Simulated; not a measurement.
# Calculated records

**How Ir(111) screens a field**

The cell holds 6 atoms: 6 Ir. Its edges and angles: a = 2.715 Å, b = 2.715 Å, c = 29.085 Å, α = 90.0°, β = 90.0°, γ = 60.0°. Vacuum lies along c.

```yaml
method: plane-wave DFT, PBE, built-in PAW (and 1 further level or step)
program: unnamed code
settings_of_one_run: cutoff 420 eV, 24×24×1 k-mesh, Fermi-Dirac occupations, smearing width 0.1 eV, metal Ir, face 111, 6 layers
cost: 10 runs, 3 min in all on 4 threads of Intel Xeon Platinum 8488C (Sapphire Rapids), shared host (the runs of this entry)
notes: The program’s warnings: xc potential rough in thin density. The atoms are held at bulk positions with the tabulated experimental lattice constant.
work_function: 5.51 eV
image_plane_upper_face: 1.62 Å
induced_electrons_on_the_upper_face_over_eps_0e: -1.00
equivalent_conductor_thickness_p_eps_0ae: 14.4 Å
inner_field_over_outer_field: -0.00111
```

The induced charge has its centre 1.62 Å outside the outermost atoms; this is the plane from which a capacitor's gap or an image potential counts. The equivalent conductor thickness exceeds the distance between the outer atoms by 3.29 Å, about the sum of the two image-plane distances.

[Logs are printed without paths, hosts, clocks, repeated set-up lines and the standing remarks that a program may print on its own settings, such as how far it seeks lower states.]

[Hosts, paths, dates, database ids (printed as entryN), source tags and the programs' standing remarks are cut or masked in the printed files.]

[Maps of the electrostatic potential energy from the program leave out the sawtooth potential of an applied field or a dipole correction, so their vacuum need not be flat; planar profiles and work functions include it.]
